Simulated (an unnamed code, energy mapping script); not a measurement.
# EuZn2P2: J from the energies of magnetic orders

How strongly do the moments of EuZn2P2 couple under PBEsol+U (1.5 eV)? The plan is to run several orders and fit a Heisenberg model.

Calculated with the unnamed code; PBEsol with U = 1.5 eV on Eu f, ortho-atomic projectors; plane waves, U on orthogonalised atomic orbitals unless named otherwise, collinear spin, no spin–orbit coupling.

## (1) The structure

The structure is trigonal, space group P-3m1 (No. 164). The conventional cell has a = 4.064 Å, b = 4.064 Å, c = 6.911 Å, α = 90.00°, β = 90.00°, γ = 120.00°. Eu has 6 P at 3.00 Å nearest. Zn has 4 P at 2.44 to 2.51 Å nearest. P has 4 Zn at 2.44 to 2.51 Å and 3 Eu at 3.00 Å nearest. Farther neighbours are not listed.

The cell comes from a database of computed structures, and need not be the one that the compound takes in experiment.

A Hubbard U penalises fractional filling of the shell. It raises the cost of virtual hops to the neighbours, so couplings that rest on such hops usually weaken.

## (2) Probe run

One run in the crystal's own cell, under PBEsol with U = 4.8 eV on Eu f, ortho-atomic projectors, shows which elements keep a moment. Transition or f elements with 0.3 μB or more enter the spin model; moments induced on other atoms do not.

File input.yaml:

```yaml
crystal:
  lattice:
    - [4.064188119, 0.0, 0.0]
    - [-2.032094059, 3.519690156, 0.0]
    - [0.0, 0.0, 6.91072704]
  atoms:
    - { symbol: Eu, position: [0.0, 0.0, 0.0], spin: 7.0 }
    - { symbol: Zn, position: [0.666666667, 0.333333333, 0.36594143] }
    - { symbol: Zn, position: [0.333333333, 0.666666667, 0.63405857] }
    - { symbol: P, position: [0.666666667, 0.333333333, 0.72976618] }
    - { symbol: P, position: [0.333333333, 0.666666667, 0.27023382] }
magnetization:
  spin_polarized: true
kpoints:
  mp_grid: { grid: [9, 9, 5] }
hamiltonian:
  xc: pbesol
  hubbard:
    sites: [{ species: Eu, l: f, u_eff: 4.8 }]
    projectors: ortho-atomic
scf:
  occupations: { method: fermi_dirac, width: 0.1 }
output:
  eigenvalues: true
```

On the command line:

```console
> dft run input.yaml --threads 4 --pin off --max-ram 8192MiB --backend cpu --events-out ev --progress --plain --runs-dir out
```

Numbers of over 12 decimals in the logs are rounded to 6 here.

Log:

```text
Engine: dft, aarch64-unknown-linux-gnu
Pseudopotentials: kind: paw
Pseudopotential: Eu, paw, valence charge 17, recommended cutoff 420 eV (normal), Eu.paw
Pseudopotential: Zn, paw, valence charge 12, recommended cutoff 420 eV (normal), Zn.paw
Pseudopotential: P, paw, valence charge 5, recommended cutoff 420 eV (normal), P.paw
Functional definition: PBEsol
  exchange = pbesol_x
  correlation = pbesol_c
Crystal: 5 atoms, lattice volume = 98.856 Å³
Basis set: ecut = 420 eV, 1955 PW (Γ)
Bands: 39, of which v1, the nominal top of the filled ones, is band 26 counted from 1 (25 counted from 0)
Symmetry: 12 space group operations
Space group: P-3m1 (ITA 164), of the structure as read, at distance tolerance 4.6e-5 Å
Magnetic group: BNS 164.85 (UNI 1315), of the structure as read, at distance tolerance 4.6e-5 Å
k-points: 50 of 405
Non-local potential: Eu, projectors of the file, l = 0: 3, l = 1: 2, l = 2: 2, l = 3: 3
Non-local potential: Zn, projectors of the file, l = 0: 2, l = 1: 2, l = 2: 3, l = 3: 1
Non-local potential: P, projectors of the file, l = 0: 2, l = 1: 2, l = 2: 2
PAW form: soft (Blöchl's): semilocal exchange-correlation on the pseudo side does not see the compensation charge
PAW frozen core: Eu, regenerated for the run's functional, and the local potential with it (the file was generated under x = pbe(κ = 0.804, μ = 0.219515), c = pbe(β = 0.066725))
PAW frozen core: Zn, regenerated for the run's functional, and the local potential with it (the file was generated under x = pbe(κ = 0.804, μ = 0.219515), c = pbe(β = 0.066725))
PAW frozen core: P, regenerated for the run's functional, and the local potential with it (the file was generated under x = pbe(κ = 0.804, μ = 0.219515), c = pbe(β = 0.066725))
PAW one-centre angular grid: Eu, 590 points (default); XC on 64 Gauss nodes
PAW one-centre angular grid: Zn, 590 points (default); XC on 64 Gauss nodes
PAW one-centre angular grid: P, 110 points (default); XC on 64 Gauss nodes
Initial density: superposition of atomic densities (chi_scale 0.1, normalization cell, long waves kept (reshape's long-wave potential 0.15 eV rms))
Initial wavefunctions: pseudopotential atomic-orbital guess
Functional: x = pbesol(κ = 0.804, μ = 0.123457), c = pbesol(β = 0.046)
SCF iter   1: F=—  HF=-16708.720485 eV  |F-HF|=—  |Δ(HF+E_count)|=         —  Δρ=3.48e-2 (↑3.48e-2 ↓2.60e-2)  dr2=2.40e0  dr2_m=4.33e-1  M=6.975 μB ∫|m|=7.057 μB  β_m=0.30  ethr=3.10e-3  ⟨swp⟩=6.7  Hψ=19264  notcnv=0  defer=30
preconditioner: auto → Kerker (q_TF=auto, 2.443 Å⁻¹)  [metal: Δε(μ)=0.130 eV  Ē_g=11.662 eV  σ=0.100 eV  W_gap=0.31  n_scr=22 (ndim 8)  ℏωp=26.1 eV  f_vac=0.000  D(μ)=0.43/eV (n_scr^D=0)]
[...]
SCF iter   3: F=—  HF=-16709.722252 eV  |F-HF|=—  |Δ(HF+E_count)|=   7.35e-6  Δρ=3.96e-5 (↑3.71e-5 ↓3.96e-5)  dr2=3.57e-5  dr2_m=2.07e-8  M=6.999 μB ∫|m|=7.166 μB  β_m=0.38  ethr=7.34e-8  ⟨swp⟩=1.5  Hψ=4261  notcnv=0
SCF iter   4: F=—  HF=-16709.722248 eV  |F-HF|=—  |Δ(HF+E_count)|=   4.29e-6  Δρ=2.44e-5 (↑2.34e-5 ↓2.44e-5)  dr2=1.69e-5  dr2_m=1.94e-8  M=6.999 μB ∫|m|=7.166 μB  β_m=0.57  ethr=7.01e-8  ⟨swp⟩=1.0  Hψ=3901  notcnv=0
SCF iter   5: F=—  HF=-16709.722245 eV  |F-HF|=—  |Δ(HF+E_count)|=   3.45e-6  Δρ=8.88e-6 (↑8.43e-6 ↓8.88e-6)  dr2=7.47e-7  dr2_m=1.05e-9  M=6.999 μB ∫|m|=7.167 μB  β_m=0.78  ethr=3.30e-8  ⟨swp⟩=2.0  Hψ=4412  notcnv=0
SCF iter   6: F=—  HF=-16709.722245 eV  |F-HF|=—  |Δ(HF+E_count)|=   6.67e-8  Δρ=8.98e-6 (↑8.98e-6 ↓6.68e-6)  dr2=1.86e-7  dr2_m=9.37e-9  M=6.999 μB ∫|m|=7.167 μB  β_m=0.65  ethr=1.46e-9  ⟨swp⟩=2.2  Hψ=6089  notcnv=0
SCF iter   7: F=-16709.722245 eV  HF=-16709.722245 eV  |F-HF|=1.14e-8  |Δ(HF+E_count)|=   6.44e-8  Δρ=3.20e-6 (↑3.20e-6 ↓2.79e-6)  dr2=4.40e-8  dr2_m=5.45e-10  M=6.999 μB ∫|m|=7.167 μB  ethr=1.96e-10  ⟨swp⟩=5.6  Hψ=14242  notcnv=0
SCF 1 converged in 7 iterations: F = -16709.722245 eV  dr2 = 4.40e-8
[...]
SCF converged after 16 iterations (9 of them in the search for the orbital order of the open f shells)
Magnetization: 6.9989 μB (28.9994 up, 22.0006 down)
Absolute magnetization: 7.1687 μB (∫|ρ↑−ρ↓|, with the PAW one-centre terms)
Spin contamination: 0.0203 ħ² per cell (⟨S²⟩ above its minimum at these occupations)
Per-site moments (μB) at R_I (Å): [(6.848159, 1.237051), (-0.00338443, 1.005632), (-0.00338443, 1.005632), (-0.027824, 1.005632), (-0.027824, 1.005632)]
Free energy (F): -16709.722245 eV
Harris-Foulkes:  -16709.722245 eV  (|F-HF|=1.14e-8)
Internal energy: -16709.715741 eV  (E = F + TS)
E sigma→0 (E₀):  -16709.718993 eV
Entropy (-TS):   -0.006504 eV (-1.301 meV/atom)
Fermi energy:    10.004065 eV
--- Per-component energies (eV) ---
  E_band       = 83.876163
  E_kinetic    = 755.810967
  E_local      = -5636.905179  (includes V_loc(G=0)·N_el)
  E_nonlocal   = 1775.509550
  E_hartree    = 2333.038436
  E_xc         = -571.189297
  E_vxc        = -431.284571  (∫ρ·V_xc dr)
  E_hubbard    = 0.218218  (on-site DFT+U / exact-exchange correction)
  E_vhub       = -16.215898  (the Hubbard potential's part of the band-sum identity)
  E_paw        = -10976.588067  (= ΣΔE_a)
  E_vpaw       = -1029.122602  (= ΣTr[D̂ρ^β])
  E_aug_tail   = -0.000732  (compensation charges beyond the density's cutoff)
  E_ewald      = -4391.883370
  E_core_change = 2.273733  (= ΣΔE_core)
  E_smearing   = -0.006504  (= −TS)
  E_closure    = -0.000000  (closes the sum)
  Σ components = -16709.722245   (vs F -16709.722245, Δ=0.00e0)
--- Band table (eV; the first three rows and the last of 100) ---
  k-point 0 ↑: bands = [... 22 lower, 8.5986, 8.6957, 8.6957, 8.7934, 9.9620, 10.0706, 10.0706, 10.7668, ... 9 higher]
  k-point 1 ↑: bands = [... 22 lower, 8.5856, 8.6978, 8.6978, 8.7934, 9.2771, 9.8337, 9.8337, 10.4914, ... 9 higher]
  k-point 2 ↑: bands = [... 22 lower, 8.6406, 8.7011, 8.7011, 8.7934, 8.8282, 9.4533, 9.4533, 10.3600, ... 9 higher]
  k-point 49 ↓: bands = [... 22 lower, 12.0988, 12.0988, 14.0532, 14.4616, 14.4616, 14.6296, 16.1856, 16.1856, ... 9 higher]
Occupation matrices written to <dir>
```

Elapsed: 14 s, on 4 threads of Arm Neoverse V2, shared host; peak memory 0.64 GiB; 52 s of CPU time.

The column dr2 measures how far the density is from self-consistency, as an energy; F and HF (Harris–Foulkes) agree once it is small.

Spin moment in the sphere by atom:

| atom | spin moment in the sphere (μB) |
| --- | --- |
| Eu1 | 6.85 |
| Zn2 | 0.00 |
| Zn3 | 0.00 |
| P4 | -0.03 |
| P5 | -0.03 |

The run ends ferromagnetic; Eu carries the moments.

## (3) Seed run in the crystal's own cell

A corrected shell can settle in several orbital fillings. One parallel run, with an occupation width a fifth wider than the orders use, therefore is to supply the occupation matrices. All orders start from them.

input.yaml, the sections that differ from step 2:

```yaml
kpoints:
  mp_grid: { grid: [8, 8, 4] }
hamiltonian:
  xc: pbesol
  hubbard:
    sites: [{ species: Eu, l: f, u_eff: 1.5 }]
    projectors: ortho-atomic
scf:
  occupations: { method: fermi_dirac, width: 0.12 }
# crystal, magnetization, output: as in step 2
```

Log:

```text
[...]
Crystal: 5 atoms, lattice volume = 98.856 Å³
Basis set: ecut = 420 eV, 1955 PW (Γ)
Bands: 35, of which v1, the nominal top of the filled ones, is band 26 counted from 1 (25 counted from 0)
Symmetry: 12 space group operations
[...]
k-points: 35 of 256
[...]
Starting moments: Σ|m| = 7 μB on 1 of 5 sites
[...]
SCF iter   1: F=—  HF=-16709.668760 eV  |F-HF|=—  |Δ(HF+E_count)|=         —  Δρ=2.07e-1 (↑2.07e-1 ↓1.56e-1)  dr2=9.87e0  dr2_m=2.90e1  M=7.014 μB ∫|m|=7.537 μB  β_m=1.00  ethr=3.10e-3  ⟨swp⟩=6.7  Hψ=11527  notcnv=0
[...]
SCF iter  13: F=—  HF=-16709.939504 eV  |F-HF|=—  |Δ(HF+E_count)|=   3.92e-3  Δρ=4.18e-4 (↑4.18e-4 ↓7.00e-5)  dr2=1.16e-4  dr2_m=5.23e-5  M=6.974 μB ∫|m|=7.115 μB  β_m=0.30  ethr=1.26e-7  ⟨swp⟩=2.0  Hψ=4365  notcnv=0  defer=111
[...]
spin-set hold released at iteration 13 (settled: charge residual and site-moment steps within their bounds): the magnetisation degrees of freedom join the quasi-Newton model from the next iteration; the mixer history was flushed
SCF iter  14: F=—  HF=-16709.941420 eV  |F-HF|=—  |Δ(HF+E_count)|=   1.92e-3  Δρ=2.29e-4 (↑2.29e-4 ↓1.00e-4)  dr2=9.04e-5  dr2_m=7.41e-6  M=6.976 μB ∫|m|=7.118 μB  β_m=0.65  ethr=1.26e-7  ⟨swp⟩=2.0  Hψ=4136  notcnv=0  defer=111
[...]
SCF iter  20: F=-16709.943379 eV  HF=-16709.943379 eV  |F-HF|=5.32e-9  |Δ(HF+E_count)|=   1.11e-9  Δρ=2.19e-6 (↑2.19e-6 ↓6.26e-7)  dr2=8.92e-9  dr2_m=9.13e-10  M=6.975 μB ∫|m|=7.116 μB  ethr=3.80e-11  ⟨swp⟩=1.0  Hψ=6898  notcnv=0
SCF 1 converged in 20 iterations: F = -16709.943379 eV  dr2 = 8.92e-9
[...]
SCF converged after 20 iterations
an eigenvalue changed by more than its tolerance at an iteration that met the thresholds in force, so the SCF went on 1 time: the last check found none over its tolerance
Magnetization: 6.9754 μB (28.9877 up, 22.0123 down)
Absolute magnetization: 7.1200 μB (∫|ρ↑−ρ↓|, with the PAW one-centre terms)
[...]
Per-site moments (μB) at R_I (Å): [(6.758167, 1.237051), (0.000825276, 1.005632), (0.000825276, 1.005632), (-0.025104, 1.005632), (-0.025104, 1.005632)]
Free energy (F): -16709.943379 eV
[...]
Internal energy: -16709.881854 eV  (E = F + TS)
E sigma→0 (E₀):  -16709.912616 eV
Entropy (-TS):   -0.061526 eV (-12.305 meV/atom)
Fermi energy:    10.235084 eV
[...]
--- Band table (eV; the first three rows and the last of 70) ---
  k-point 0 ↑: bands = [... 22 lower, 9.4793, 9.5890, 9.5890, 9.6859, 10.1112, 10.3364, 10.3364, 10.8704, ... 5 higher]
  k-point 1 ↑: bands = [... 22 lower, 9.4448, 9.5923, 9.5923, 9.6859, 9.7090, 10.0923, 10.0923, 10.4753, ... 5 higher]
  k-point 2 ↑: bands = [... 22 lower, 9.4385, 9.5952, 9.5952, 9.6462, 9.6859, 9.9174, 9.9174, 10.3384, ... 5 higher]
  k-point 34 ↓: bands = [... 22 lower, 11.6289, 12.1986, 13.4554, 14.0414, 14.5278, 14.6565, 15.4555, 15.5278, ... 5 higher]
Occupation matrices written to <dir>
```

The job ended after 7.4 s (4 threads; peak memory 0.59 GiB).

Numbers from this step:

- final state: ferromagnetic
- electrons in the corrected shells: 6.846 e
- largest moment: 6.758 μB

## (4) Run 1 (parallel; cell A, 10 atoms)

The parallel order is the zero of energy for this cell and mesh.

File input.yaml:

```yaml
crystal:
  lattice:
    - [-4.064188119, 0.0, 0.0]
    - [0.0, 0.0, -6.91072704]
    - [-1.0e-09, -7.039380312, 0.0]
  atoms:
    - { symbol: Eu, position: [0.5, 0.0, 0.5], spin: 7.0 }
    - { symbol: Eu, position: [0.0, 0.0, 0.0], spin: 7.0 }
    - { symbol: Zn, position: [0.0, 0.63405857, 0.333333334] }
    - { symbol: Zn, position: [0.499999999, 0.63405857, 0.833333334] }
    - { symbol: Zn, position: [0.500000001, 0.36594143, 0.166666666] }
    - { symbol: Zn, position: [0.0, 0.36594143, 0.666666666] }
    - { symbol: P, position: [0.0, 0.27023382, 0.333333334] }
    - { symbol: P, position: [0.499999999, 0.27023382, 0.833333334] }
    - { symbol: P, position: [0.500000001, 0.72976618, 0.166666666] }
    - { symbol: P, position: [0.0, 0.72976618, 0.666666666] }
magnetization:
  spin_polarized: true
kpoints:
  mp_grid: { grid: [7, 4, 4] }
hamiltonian:
  xc: pbesol
  hubbard:
    sites:
      - { species: Eu, l: f, u_eff: 1.5 }
      - { site: 0, l: f, u_eff: 1.5, starting_ns: [{ spin: up, occupation_matrix: eu1_major }, { spin: down, occupation_matrix: eu1_minor }] }
      - { site: 1, l: f, u_eff: 1.5, starting_ns: [{ spin: up, occupation_matrix: eu1_major }, { spin: down, occupation_matrix: eu1_minor }] }
    projectors: ortho-atomic
    occupation_matrices:
      eu1_major:
        matrix:
          - [0.984, 0.0, 0.0, 0.0, 0.0, 0.0, 0.003]
          - [0.0, 0.972, 0.0, 0.0, -0.011, 0.0, 0.0]
          - [0.0, 0.0, 0.972, -0.011, 0.0, 0.0, 0.0]
          - [0.0, 0.0, -0.011, 0.971, 0.0, 0.0, 0.0]
          - [0.0, -0.011, 0.0, 0.0, 0.971, 0.0, 0.0]
          - [0.0, 0.0, 0.0, 0.0, 0.0, 0.982, 0.0]
          - [0.003, 0.0, 0.0, 0.0, 0.0, 0.0, 0.971]
      eu1_minor:
        matrix:
          - [0.003, 0.0, 0.0, 0.0, 0.0, 0.0, -0.002]
          - [0.0, 0.003, 0.0, 0.0, 0.001, 0.0, 0.0]
          - [0.0, 0.0, 0.003, 0.001, 0.0, 0.0, 0.0]
          - [0.0, 0.0, 0.001, 0.005, 0.0, 0.0, 0.0]
          - [0.0, 0.001, 0.0, 0.0, 0.005, 0.0, 0.0]
          - [0.0, 0.0, 0.0, 0.0, 0.0, 0.002, 0.0]
          - [-0.002, 0.0, 0.0, 0.0, 0.0, 0.0, 0.003]
scf:
  occupations: { method: fermi_dirac, width: 0.1 }
output:
  eigenvalues: true
  write_density: true
  write_potential: true
  elf: true
  volumetric_format: npy
```

Log:

```text
[...]
Crystal: 10 atoms, lattice volume = 197.712 Å³
Basis set: ecut = 420 eV, 3889 PW (Γ)
Bands: 70, of which v1, the nominal top of the filled ones, is band 51 counted from 1 (50 counted from 0)
Symmetry: 8 space group operations
[...]
k-points: 40 of 112
[...]
Starting moments: Σ|m| = 14 μB on 2 of 10 sites
[...]
SCF iter   1: F=—  HF=-33419.350657 eV  |F-HF|=—  |Δ(HF+E_count)|=         —  Δρ=2.07e-1 (↑2.07e-1 ↓1.56e-1)  dr2=1.98e1  dr2_m=5.81e1  M=14.017 μB ∫|m|=15.075 μB  β_m=1.00  ethr=3.10e-3  ⟨swp⟩=8.0  Hψ=25960  notcnv=0  defer=1
[...]
SCF iter  13: F=—  HF=-33419.860292 eV  |F-HF|=—  |Δ(HF+E_count)|=   7.31e-3  Δρ=7.97e-5 (↑5.39e-5 ↓7.97e-5)  dr2=1.42e-5  dr2_m=4.35e-6  M=13.972 μB ∫|m|=14.256 μB  β_m=0.30  ethr=3.61e-8  ⟨swp⟩=2.0  Hψ=9223  notcnv=0  defer=482
[...]
spin-set hold released at iteration 13 (site moments contracting): the magnetisation degrees of freedom join the quasi-Newton model from the next iteration; the mixer history was flushed
SCF iter  14: F=—  HF=-33419.863678 eV  |F-HF|=—  |Δ(HF+E_count)|=   3.39e-3  Δρ=9.59e-5 (↑9.24e-5 ↓9.59e-5)  dr2=1.13e-6  dr2_m=1.57e-5  M=13.972 μB ∫|m|=14.255 μB  β_m=0.62  ethr=1.39e-8  ⟨swp⟩=2.0  Hψ=9208  notcnv=0  defer=482
[...]
SCF iter  19: F=-33419.867119 eV  HF=-33419.867119 eV  |F-HF|=8.00e-11  |Δ(HF+E_count)|=   4.47e-8  Δρ=1.16e-6 (↑1.16e-6 ↓1.16e-6)  dr2=7.95e-9  dr2_m=8.61e-10  M=13.972 μB ∫|m|=14.255 μB  ethr=9.80e-11  ⟨swp⟩=12.9  Hψ=26407  notcnv=0
SCF 1 converged in 19 iterations: F = -33419.867119 eV  dr2 = 7.95e-9
[...]
SCF converged after 19 iterations
Magnetization: 13.9723 μB (57.9862 up, 44.0138 down)
Absolute magnetization: 14.2618 μB (∫|ρ↑−ρ↓|, with the PAW one-centre terms)
[...]
Per-site moments (μB) at R_I (Å): [(6.765682, 1.237051), (6.765682, 1.237051), (0.00096591, 1.005632), (0.00096591, 1.005632), (0.00096591, 1.005632), (0.00096591, 1.005632), (-0.025141, 1.005632), (-0.025141, 1.005632), (-0.025141, 1.005632), (-0.025141, 1.005632)]
Free energy (F): -33419.867119 eV
[...]
Internal energy: -33419.790381 eV  (E = F + TS)
E sigma→0 (E₀):  -33419.828750 eV
Entropy (-TS):   -0.076738 eV (-7.674 meV/atom)
Fermi energy:    10.234221 eV
[...]
--- Specified on-site occupations, and those of the state reported ---
  electrons in the specified blocks: 13.6940 specified, 13.7103 found
  site 1 (l=f) ↑: largest change of an orbital's occupation 0.0026; electrons 6.8230 specified, 6.8322 found; spectral distance 0.0041
[...]
site 0 (l=f) ↓: largest change of an orbital's occupation 0.0006; electrons 0.0240 specified, 0.0230 found; spectral distance 0.0007
[...]
--- Band table (eV; the first three rows and the last of 80) ---
  k-point 0 ↑: bands = [... 47 lower, 9.6173, 9.6352, 9.6353, 9.6696, 9.6707, 9.7345, 9.7394, 9.7977, ... 15 higher]
  k-point 1 ↑: bands = [... 47 lower, 9.6152, 9.6324, 9.6443, 9.6669, 9.6794, 9.7282, 9.7515, 9.8016, ... 15 higher]
  k-point 2 ↑: bands = [... 47 lower, 9.6278, 9.6340, 9.6340, 9.6885, 9.6885, 9.7094, 9.7094, 9.8273, ... 15 higher]
  k-point 39 ↓: bands = [... 47 lower, 11.4996, 12.3650, 12.3650, 12.7593, 12.7593, 13.9394, 13.9394, 15.2725, ... 15 higher]
Occupation matrices written to <dir>
```

The job ended after 43 s (4 threads; peak memory 1.3 GiB).

Spin moment in the sphere by atom:

| atom | spin moment in the sphere (μB) |
| --- | --- |
| Eu1 | 6.77 |
| Eu2 | 6.77 |
| Zn3 | 0.00 |
| Zn4 | 0.00 |
| Zn5 | 0.00 |
| Zn6 | 0.00 |
| P7 | -0.03 |
| P8 | -0.03 |
| P9 | -0.03 |
| P10 | -0.03 |

The run ends ferromagnetic.

Spin density in the bc plane at fractional x = 0.000, with atoms of Eu and Zn and P within 0.2 Å of it.

Ten even steps from '0' (0 e/Å³) to '9' (14 e/Å³), each cell a mean:
```
6200000000000000004
1000000000000000000
0000000000000000000
0000000000000000000
0000000000000000000
0000000000000000000
0000000000000000000
0000000000000000000
0000000000000000000
0000000000000000000
0000000000000000000
0000000000000000000
0000000000000000000
0000000000000000000
0000000000000000000
0000000000000000000
0000000000000000000
3100000000000000002
9300000000000000016
```
Columns run along b (6.9 Å), rows up along c (7.0 Å). Atoms in or near the plane, at fractional coordinates: Eu at (0.00, 0.00), Zn at (0.63, 0.33), Zn at (0.37, 0.67), P at (0.27, 0.33), P at (0.73, 0.67).

ELF in the bc plane at fractional x = 0.000, with atoms of Eu and Zn and P within 0.2 Å of it. It is the smooth field of the valence electrons, not physical close to the nuclei.

Ten even steps from '0' (0.00) to '9' (0.85), each cell a mean:
```
3883000000000001586
9851011100012221379
6410122111135664235
1001222222367888621
1012221012488668973
2112210002487006996
2112210002497005996
1112220012489669984
1135532222368999862
1368997542223577631
2589999863211223311
3799414973100022211
4898102873100022211
2699525873100122111
1269988852211222100
3225787531112221012
8731344210011110157
7972011000000000488
0783000000000001683
```
Columns run along b (6.9 Å), rows up along c (7.0 Å). Atoms in or near the plane, at fractional coordinates: Eu at (0.00, 0.00), Zn at (0.63, 0.33), Zn at (0.37, 0.67), P at (0.27, 0.33), P at (0.73, 0.67).

(Continued in part 2 of 3.)

[Logs and program files are shortened in this print: banners, set-up blocks, solver, clock and traceback lines can be left out without a mark of their own.]

[Logs are printed without paths, hosts, clocks, repeated set-up lines and the standing remarks that a program may print on its own settings, such as how far it seeks lower states.]

[Hosts, paths, dates, database ids (printed as entryN), source tags and the programs' standing remarks are cut or masked in the printed files.]

[Where a cell is said to come from a database of computed structures, the database is the Materials Project.]
